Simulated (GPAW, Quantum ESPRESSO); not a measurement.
# Core-hole calculation of the Ti K edge in Ti (Titanium, Im-3m), part 3 of 4

Do two independent programs agree on the Ti K edge of Ti (Titanium, Im-3m)? The same cell and functional are run with XSpectra and with GPAW.

Quantum ESPRESSO 7.5 and GPAW 26.7.0; core-hole supercells, plane-wave PAW LDA.

So far. Step 8 (Spectrum with XCH, Ti atom 1 (Quantum ESPRESSO)): The total-energy difference is 4970.43 eV. One term is added: -22.68 eV, since the hole is spin-paired here and a spin-polarised one costs that much less in the free atom (computed apart). The photon energy is then 4947.75 eV. The tabulated edge of the element is 4966 eV. The functional leaves an error in such absolute values: in the free atom LDA prices this hole 13.2 eV below PBE (computed apart), and PBE is itself good to a few eV.

This is not the structure that Ti takes at ambient pressure and room temperature (hexagonal, No. 194); it is a model or a phase of other conditions.

### Step 9. Another broadening

Level of this step: X-ray absorption near-edge structure, plane-wave PAW LDA, one-electron final states by a Lanczos continued fraction (Quantum ESPRESSO).

The final state's lifetime shortens with energy, so measured features broaden above the edge; the saved Lanczos coefficients are redrawn with a width that grows.

The input, xspectra_plot.in:

```
&input_xspectra
   calculation='xanes_dipole', edge='K'
   prefix='x', outdir='tmp', xiabs=1, xe0=7.3651
   xonly_plot=.true., x_save_file='xanes.sav'
   xniter=3000, xcheck_conv=20, xerror=0.005
   xcoordcrys=.false., xepsilon(1)=1, xepsilon(2)=0, xepsilon(3)=0
/
&plot
   xnepoint=413, xemin=-10, xemax=45, terminator=.true., cut_occ_states=.true.
   gamma_mode='variable', gamma_energy(1)=4, gamma_energy(2)=25, gamma_value(1)=0.47, gamma_value(2)=4
/
&pseudos
   filecore='../Ti.wfc'
/
&cut_occ
   cut_desmooth=0.1, cut_stepl=0.05, cut_stepu=0.05, cut_ierror=1e-5
/
5 5 5 0 0 0
```

Run with:

```sh
> OMP_NUM_THREADS=1 xspectra.x -in xspectra_plot.in > xspectra_plot.out
```

Numbers of over 12 decimals in the logs are rounded to 6 here.

What it wrote:

```text
     [... banner and references ...]
Reading input_file
     -------------------------------------------------------------------------

     calculation: xanes_dipole

     xonly_plot: TRUE
        => only the spectrum plot

     main plot parameters:
        cut_occ_states: TRUE
        gamma_mode:  variable
        -> first, constant up to point ( 4.00, 0.47) [eV]
        -> then, linear up to point (25.00, 4.00) [eV]
        -> finally, constant up to xemax
        xemin [eV]: -10.00
        xemax [eV]:  45.00
        xnepoint:  413
[...]
xemin [eV]: -10.00
        xemax [eV]:  45.00
        xnepoint:  413
        energy-dependent broadening parameter:
         -> first, constant up to point ( 4.00, 0.47) [eV]
         -> then, linear up to point (25.00, 4.00) [eV]
         -> finally, constant up to xemax
        Core level energy [eV]:  -4966.
         (from electron binding energy of neutral atoms in X-ray data booklet)

     Cross-section successfully written in xanes.dat

     -------------------------------------------------------------------------
                                END JOB XSpectra
     -------------------------------------------------------------------------
[key lines of the parts left out:]
Fermi level [eV]:   7.7179
```

Wall time 1.6 s (1 MPI rank of Arm Neoverse V2, shared host); peak memory 0.05 GiB.

With a Lorentzian half width 0.47 eV up to 4 eV, rising linearly to 4 eV at 25 eV, the maxima are 0.4 eV (0.72) and 15.0 eV (1.48).

### Step 10. Quadrupole spectrum with XCH, Ti atom 1 (Quantum ESPRESSO)

Pre-edge features of transition metals can come from s→d transitions, which the dipole operator misses, so the quadrupole term is computed on the same field.

Changed against the first core-hole run: operator from dipole to quadrupole.

The input, xspectra.in:

```
&input_xspectra
   calculation='xanes_quadrupole', edge='K'
   prefix='x', outdir='tmp', xiabs=1, xe0=7.3651
   xonly_plot=.false., x_save_file='xanes.sav'
   xniter=3000, xcheck_conv=20, xerror=0.005
   xcoordcrys=.false., xepsilon(1)=1, xepsilon(2)=0, xepsilon(3)=0
   xkvec(1)=0, xkvec(2)=1, xkvec(3)=0
/
&plot
   xnepoint=226, xemin=-8, xemax=22, terminator=.true., cut_occ_states=.true.
   xgamma=0.4
/
&pseudos
   filecore='../Ti.wfc'
/
&cut_occ
   cut_desmooth=0.1, cut_stepl=0.05, cut_stepu=0.05, cut_ierror=1e-5
/
5 5 5 0 0 0
```

Run with:

```sh
> OMP_NUM_THREADS=1 mpirun --oversubscribe --bind-to none -np 4 xspectra.x -nk 4 -in xspectra.in > xspectra.out
```

What it wrote:

```text
     [... banner and references ...]
Reading input_file

     calculation: xanes_qyadrupole

     xepsilon  [cartesian coordinates]:   1.000000   0.000000   0.000000

     xonly_plot: FALSE
        => complete calculation: Lanczos + spectrum plot

     filecore (core-wavefunction file): ../Ti.wfc

     main plot parameters:
        cut_occ_states: TRUE
        gamma_mode:  constant
        -> using xgamma [eV]:  0.40
        xemin [eV]:  -8.00
        xemax [eV]:  22.00
        xnepoint:  226
        xe0 [eV]:   7.365100 (energy zero read in input file)

[...]
Results of STEP 1 successfully written in x_save_file
     x_save_file name:
     ->  xanes.sav
     x_save_file version:  2

     ... End STEP 1 ...

     ... Begin STEP 2 ...

     The spectrum is calculated using the following parameters:
        xe0 [eV]:    7.3651
        the occupied states are elimintate from the spectrum
        xemin [eV]:  -8.00
        xemax [eV]:  22.00
        xnepoint:  226
        constant broadening parameter [eV]:    0.400
        Core level energy [eV]:  -4966.
         (from electron binding energy of neutral atoms in X-ray data booklet)

     Cross-section successfully written in xanes.dat

     ... End STEP 2 ...

                                END JOB XSpectra
```

The job ended after 56 s (4 MPI ranks; peak memory 0.14 GiB; 3.7 min of CPU time).

Dipole and quadrupole parts on one scale (eps x, k y):

| E (eV) | dipole | quadrupole × 20 |
| --- | --- | --- |
| -3.0 | 0.03 | 0.01 |
| -2.0 | 0.05 | 0.01 |
| -1.0 | 0.11 | 0.02 |
| 0.0 | 0.53 | 0.12 |
| 1.0 | 0.41 | 0.13 |
| 2.0 | 0.34 | 0.15 |
| 3.0 | 0.32 | 0.15 |
| 4.0 | 0.37 | 0.08 |
| 5.0 | 0.63 | 0.04 |
| 6.0 | 0.64 | 0.03 |
| 7.0 | 0.50 | 0.02 |
| 8.0 | 0.69 | 0.03 |
| 9.0 | 1.11 | 0.05 |
| 10.0 | 1.20 | 0.04 |
| 11.0 | 1.53 | 0.04 |
| 12.0 | 1.25 | 0.03 |
| 13.0 | 1.70 | 0.03 |
| 14.0 | 1.42 | 0.02 |
| 15.0 | 1.82 | 0.02 |
| 16.0 | 1.73 | 0.02 |
| 17.0 | 1.39 | 0.01 |
| 18.0 | 1.14 | 0.02 |
| 19.0 | 0.85 | 0.02 |
| 20.0 | 0.98 | 0.04 |
| 21.0 | 1.08 | 0.03 |
| 22.0 | 1.53 | 0.02 |

### Step 11. Ground state of the crystal (GPAW)

The second program starts from its own ground state, on the same cell and functional.

The input, scf.py:

```python
import numpy as np
from ase import Atoms
from ase.parallel import parprint, paropen
from gpaw import GPAW, PW, FermiDirac, Mixer, MixerDif, setup_paths
from gpaw.test import gen
setup_paths.insert(0, '.')
gen('Ti', name='nch1s', xcname='LDA', corehole=(1, 0, 0), write_xml=True)
from gpaw.mpi import world
world.barrier()

atoms = Atoms('Ti',
    cell=[[-1.641, 1.641, 1.641],
     [1.641, -1.641, 1.641],
     [1.641, 1.641, -1.641]],
    scaled_positions=[[0, 0, 0]],
    pbc=True)
atoms.calc = calc = GPAW(legacy_gpaw=True, mode=PW(500, force_complex_dtype=True), xc='LDA', setups={0: 'nch1s'},
    kpts={'size': (11, 11, 11), 'gamma': True}, occupations=FermiDirac(0.05),
    charge=0, mixer=Mixer(0.1, 5, 50), maxiter=150,
    convergence={'density': 0.0001, 'eigenstates': 1e-6}, txt='scf.txt')
energy = atoms.get_potential_energy() + calc.get_reference_energy()
ef = calc.get_fermi_level()
out = dict(energy=energy, fermi=ef, forces=atoms.get_forces().tolist())
parprint(f'all-electron energy {energy:.4f} eV, Fermi level {ef:.4f} eV')
ev = np.array([[calc.get_eigenvalues(k, s) for k in range(len(calc.get_ibz_k_points()))] for s in range(calc.get_number_of_spins())])
out['homo'], out['lumo'], out['counts'] = ev[ev < ef].max(), ev[ev > ef].min(), sorted(set((ev < ef).sum((0, 2)).tolist()))
out['filled'] = (ev[:, 0] < ef).sum(1).tolist()
import json
with paropen('out.json', 'w') as f:
    json.dump(out, f)
```

Run with:

```sh
> OMP_NUM_THREADS=1 mpirun -n 4 gpaw python scf.py
```

What it wrote:

```text
Input parameters:
  convergence: {density: 0.0001,
                eigenstates: 1e-06}
  kpts: {gamma: True,
         size: (11, 11, 11)}
  maxiter: 150
  mixer: {backend: pulay,
          beta: 0.1,
          method: separate,
          nmaxold: 5,
          weight: 50}
  mode: {ecut: 500.0,
         force_complex_dtype: True,
         name: pw}
  occupations: {fixmagmom: False,
                name: fermi-dirac,
[...]
4s(2) :    -0.168799     0.990650
3p(6) :    -1.425558     0.436626
4p(0) :    -0.056429     0.981035
3d(2) :    -0.164024     0.588737
*d    :     0.835976
--------------------------------

Diagonalizing with gridspacing h=0.050

state   all-electron     PAW
-------------------------------
3s:      -2.287902    -2.288205
3p:      -1.425558    -1.426242
3d:      -0.164024    -0.164519
*f:                    0.065395
-------------------------------
all-electron energy -23181.2378 eV, Fermi level 7.7832 eV
[key lines of the parts left out:]
Converged after 11 iterations.
Dipole moment: (-0.000000, 0.000000, 0.000000) |e|*Ang
Free energy:     -7.299536
Fermi level: 7.78323
```

The mesh shows no gap, so the system is treated as a metal and the core electron is put at the Fermi level (neutral cell).

### Step 12. Spectrum without a core hole, Ti atom 1 (GPAW)

Without a hole the spectrum is the empty density of states of the right symmetry on the absorber, weighted by matrix elements. It needs only the small cell and serves as the baseline. The data set with a hole of occupation 0 only carries the core orbital.

The input, xas.py:

```python
import numpy as np
from ase import Atoms
from ase.parallel import parprint, paropen
from gpaw import GPAW, PW, FermiDirac, Mixer, MixerDif, setup_paths
from gpaw.test import gen
setup_paths.insert(0, '.')
gen('Ti', name='nch1s', xcname='LDA', corehole=(1, 0, 0), write_xml=True)
from gpaw.mpi import world
world.barrier()

atoms = Atoms('Ti',
    cell=[[-1.641, 1.641, 1.641],
     [1.641, -1.641, 1.641],
     [1.641, 1.641, -1.641]],
    scaled_positions=[[0, 0, 0]],
    pbc=True)
atoms.calc = calc = GPAW(legacy_gpaw=True, mode=PW(500, force_complex_dtype=True), xc='LDA', setups={0: 'nch1s'},
    kpts={'size': (14, 14, 14), 'gamma': True}, occupations=FermiDirac(0.1),
    charge=0, mixer=Mixer(0.1, 5, 50), maxiter=150,
    convergence={'density': 0.0001, 'eigenstates': 1e-6}, txt='scf.txt')
energy = atoms.get_potential_energy() + calc.get_reference_energy()
ef = calc.get_fermi_level()
out = dict(energy=energy, fermi=ef, forces=atoms.get_forces().tolist())
parprint(f'all-electron energy {energy:.4f} eV, Fermi level {ef:.4f} eV')
ev = np.array([[calc.get_eigenvalues(k, s) for k in range(len(calc.get_ibz_k_points()))] for s in range(calc.get_number_of_spins())])
out['homo'], out['lumo'], out['counts'] = ev[ev < ef].max(), ev[ev > ef].min(), sorted(set((ev < ef).sum((0, 2)).tolist()))
out['filled'] = (ev[:, 0] < ef).sum(1).tolist()

from ase.units import Ha
from gpaw.xas import dipole_matrix_elements
nb = int(calc.get_number_of_electrons() / 2) + 19
top = nb
nscf = calc.fixed_density(kpts={'size': (13, 13, 13), 'gamma': True},
    convergence={'eigenstates': 1.0}, txt='nscf.txt')
nscf.diagonalize_full_hamiltonian(nbands=nb)
cell = atoms.cell.array
ops = [cell.T @ U.T @ np.linalg.inv(cell.T) for U in nscf.wfs.kd.symmetry.op_scc]
E = np.arange(-25, 34, 0.1)
fwhm = np.interp(E, [4, 25], [0.94, 3.5])
Y, X, zero, highest = 0, 0, 1e9, 1e9
for spin in range(nscf.get_number_of_spins()):
    wfs = nscf.wfs
    A = dipole_matrix_elements(wfs.setups[0])
    eps = np.zeros((wfs.kd.nibzkpts, nb))
    d = np.zeros((3, A.shape[1], wfs.kd.nibzkpts, nb), complex)
    for kpt in wfs.kpt_u:
        if kpt.s == spin and 0 in kpt.P_ani:
            eps[kpt.k] = kpt.eps_n * Ha
            d[:, :, kpt.k] = (kpt.weight * wfs.nspins / 2) ** 0.5 * np.inner(A, kpt.P_ani[0])
    world.sum(eps)
    world.sum(d)
    T = np.einsum('amkn,bmkn->abkn', d, d.conj()).real
    T = sum(np.einsum('ai,ijkn,bj->abkn', R, T, R) for R in ops) / len(ops)
    empty = eps > ef
    zero, highest = min(zero, eps[empty].min()), min(highest, eps[:, top - 1].min())
    lines = [(eps, T, empty)] if spin == 0 else lines + [(eps, T, empty)]
for eps, T, empty in lines:
    f = np.einsum('aakn->akn', T).reshape(3, -1)
    x = eps.ravel() - zero
    w = np.interp(x, E, fwhm) / 2.35482
    g = np.exp(-0.5 * ((E[:, None] - x) / w) ** 2) / (w * (2 * np.pi) ** 0.5)
    Y = Y + (f * empty.ravel()) @ g.T
    X = X + (f * ~empty.ravel()) @ g.T
out.update(E=E.round(2).tolist(), xas=Y.tolist(), xes=X.tolist(), zero=zero, valid=highest - zero, nk=len(eps), nb=nb)
for i in range(0, len(E), 10):
    parprint(f'{E[i]:7.2f}', *(f'{v:10.3e}' for v in Y[:, i]))
import json
with paropen('out.json', 'w') as f:
    json.dump(out, f)
```

Run with:

```sh
> OMP_NUM_THREADS=1 mpirun -n 4 gpaw python xas.py
```

What it wrote:

```text
Input parameters:
  convergence: {density: 0.0001,
                eigenstates: 1e-06}
  kpts: {gamma: True,
         size: (14, 14, 14)}
  maxiter: 150
  mixer: {backend: pulay,
          beta: 0.1,
          method: separate,
          nmaxold: 5,
          weight: 50}
  mode: {ecut: 500.0,
         force_complex_dtype: True,
         name: pw}
  occupations: {fixmagmom: False,
                name: fermi-dirac,
[...]
*d    :     0.835976
--------------------------------

Diagonalizing with gridspacing h=0.050

state   all-electron     PAW
-------------------------------
3s:      -2.287902    -2.288205
3p:      -1.425558    -1.426242
3d:      -0.164024    -0.164519
*f:                    0.065395
-------------------------------
all-electron energy -23181.2388 eV, Fermi level 7.7888 eV
[...]
32.00  5.261e-07  5.261e-07  5.261e-07
  33.00  5.149e-07  5.149e-07  5.149e-07
[key lines of the parts left out:]
Converged after 12 iterations.
Dipole moment: (0.000000, 0.000000, -0.000000) |e|*Ang
Free energy:     -7.329284
Fermi level: 7.78880
```

The Ti K spectrum, Ti atom 1, no core hole (energy from the lowest empty level; intensity scaled to a mean of 1 over the first 20 eV):

| E (eV) | intensity |
| --- | --- |
| -2.0 | 0.00 |
| -1.5 | 0.00 |
| -1.0 | 0.02 |
| -0.5 | 0.28 |
| 0.0 | 1.16 |
| 0.5 | 1.45 |
| 1.0 | 0.74 |
| 1.5 | 0.31 |
| 2.0 | 0.30 |
| 2.5 | 0.32 |
| 3.0 | 0.40 |
| 3.5 | 0.48 |
| 4.0 | 0.49 |
| 4.5 | 0.60 |
| 5.0 | 0.67 |
| 5.5 | 0.73 |
| 6.0 | 0.70 |
| 6.5 | 0.65 |
| 7.0 | 0.55 |
| 7.5 | 0.50 |
| 8.0 | 0.61 |
| 8.5 | 0.84 |
| 9.0 | 1.05 |
| 9.5 | 1.20 |
| 10.0 | 1.29 |
| 10.5 | 1.35 |
| 11.0 | 1.40 |
| 11.5 | 1.44 |
| 12.0 | 1.46 |
| 12.5 | 1.45 |
| 13.0 | 1.44 |
| 13.5 | 1.43 |
| 14.0 | 1.44 |
| 14.5 | 1.48 |
| 15.0 | 1.56 |
| 15.5 | 1.63 |
| 16.0 | 1.62 |
| 16.5 | 1.50 |
| 17.0 | 1.32 |
| 17.5 | 1.13 |
| 18.0 | 0.97 |
| 18.5 | 0.85 |
| 19.0 | 0.79 |
| 19.5 | 0.78 |
| 20.0 | 0.80 |
| 20.5 | 0.85 |
| 21.0 | 0.91 |
| 21.5 | 0.98 |
| 22.0 | 1.04 |
| 22.5 | 1.08 |
| 23.0 | 1.09 |
| 23.5 | 1.07 |
| 24.0 | 1.03 |
| 24.5 | 0.97 |
| 25.0 | 0.91 |
| 25.5 | 0.86 |
| 26.0 | 0.83 |
| 26.5 | 0.83 |
| 27.0 | 0.84 |
| 27.5 | 0.88 |
| 28.0 | 0.92 |
| 28.5 | 0.96 |
| 29.0 | 0.99 |
| 29.5 | 1.02 |
| 30.0 | 1.04 |
| 30.5 | 1.05 |
| 31.0 | 1.07 |
| 31.5 | 1.08 |
| 32.0 | 1.08 |

Main maxima below 30 eV (height): 0.4 eV (1.51), 5.6 eV (0.74), 15.7 eV (1.64) and 22.9 eV (1.09). 

The same matrix elements for filled bands give the Ti K emission of Ti atom 1 (ground-state approximation; energy from the lowest empty level, largest value 1):

| E (eV) | emission |
| --- | --- |
| -24.00 | 0.00 |
| -23.25 | 0.00 |
| -22.50 | 0.00 |
| -21.75 | 0.00 |
| -21.00 | 0.00 |
| -20.25 | 0.00 |
| -19.50 | 0.00 |
| -18.75 | 0.00 |
| -18.00 | 0.00 |
| -17.25 | 0.00 |
| -16.50 | 0.00 |
| -15.75 | 0.00 |
| -15.00 | 0.00 |
| -14.25 | 0.00 |
| -13.50 | 0.00 |
| -12.75 | 0.00 |
| -12.00 | 0.00 |
| -11.25 | 0.00 |
| -10.50 | 0.00 |
| -9.75 | 0.00 |
| -9.00 | 0.00 |
| -8.25 | 0.00 |
| -7.50 | 0.00 |
| -6.75 | 0.00 |
| -6.00 | 0.00 |
| -5.25 | 0.03 |
| -4.50 | 0.09 |
| -3.75 | 0.18 |
| -3.00 | 0.33 |
| -2.25 | 0.53 |
| -1.50 | 0.64 |
| -0.75 | 0.85 |
| 0.00 | 0.71 |
| 0.75 | 0.05 |
| 1.50 | 0.00 |
| 2.25 | 0.00 |
| 3.00 | 0.00 |

Emission maxima: -0.4 eV (1.00).

### Step 13. Supercell without a hole, the energy reference (GPAW)

Total energies of two programs can't be mixed, so the cell and mesh of GPAW's hole run get a reference energy of their own.

scf.py, as its differences from that of step 11:

```diff
@@ -10,10 +10,17 @@
 
-atoms = Atoms('Ti',
-    cell=[[-1.641, 1.641, 1.641],
-     [1.641, -1.641, 1.641],
-     [1.641, 1.641, -1.641]],
-    scaled_positions=[[0, 0, 0]],
+atoms = Atoms('Ti8',
+    cell=[[-3.282, 3.282, 3.282],
+     [3.282, -3.282, 3.282],
+     [3.282, 3.282, -3.282]],
+    scaled_positions=[[0, 0, 0],
+     [0, 0, 0.5],
+     [0, 0.5, 0],
+     [0.5, 0, 0],
+     [0, 0.5, 0.5],
+     [0.5, 0, 0.5],
+     [0.5, 0.5, 0],
+     [0.5, 0.5, 0.5]],
     pbc=True)
 atoms.calc = calc = GPAW(legacy_gpaw=True, mode=PW(500, force_complex_dtype=True), xc='LDA', setups={0: 'nch1s'},
-    kpts={'size': (11, 11, 11), 'gamma': True}, occupations=FermiDirac(0.05),
+    kpts={'size': (5, 5, 5), 'gamma': True}, occupations=FermiDirac(0.1),
     charge=0, mixer=Mixer(0.1, 5, 50), maxiter=150,
```

Run with:

```sh
> OMP_NUM_THREADS=1 mpirun -n 4 gpaw python scf.py
```

What it wrote:

```text
Input parameters:
  convergence: {density: 0.0001,
                eigenstates: 1e-06}
  kpts: {gamma: True,
         size: (5, 5, 5)}
  maxiter: 150
  mixer: {backend: pulay,
          beta: 0.1,
          method: separate,
          nmaxold: 5,
          weight: 50}
  mode: {ecut: 500.0,
         force_complex_dtype: True,
         name: pw}
  occupations: {fixmagmom: False,
                name: fermi-dirac,
[...]
4s(2) :    -0.168799     0.990650
3p(6) :    -1.425558     0.436626
4p(0) :    -0.056429     0.981035
3d(2) :    -0.164024     0.588737
*d    :     0.835976
--------------------------------

Diagonalizing with gridspacing h=0.050

state   all-electron     PAW
-------------------------------
3s:      -2.287902    -2.288205
3p:      -1.425558    -1.426242
3d:      -0.164024    -0.164519
*f:                    0.065395
-------------------------------
all-electron energy -185449.9122 eV, Fermi level 7.7864 eV
[key lines of the parts left out:]
Converged after 18 iterations.
Dipole moment: (-0.000000, -0.000000, 0.000000) |e|*Ang
Free energy:    -58.634376
Fermi level: 7.78645
```

Reference energy: -185449.912 eV with the cores included.

[end of part 3 of 4]

[Banner, clock and machine lines of the logs are left out without a mark of their own.]

[Logs are printed without paths, hosts, clocks, repeated set-up lines and the standing remarks that a program may print on its own settings, such as how far it seeks lower states.]

[Hosts, paths, dates, database ids (printed as entryN), source tags and the programs' standing remarks are cut or masked in the printed files.]

[Lists of maxima count a maximum above −3 eV only where it reaches 4 % of the highest in the window and stands out from its surroundings by 2 % of it (1.5 % where it reaches 55 %); shoulders and weaker maxima are passed over, and of the rest the first, up to two pre-edge ones and the few strongest are named.]
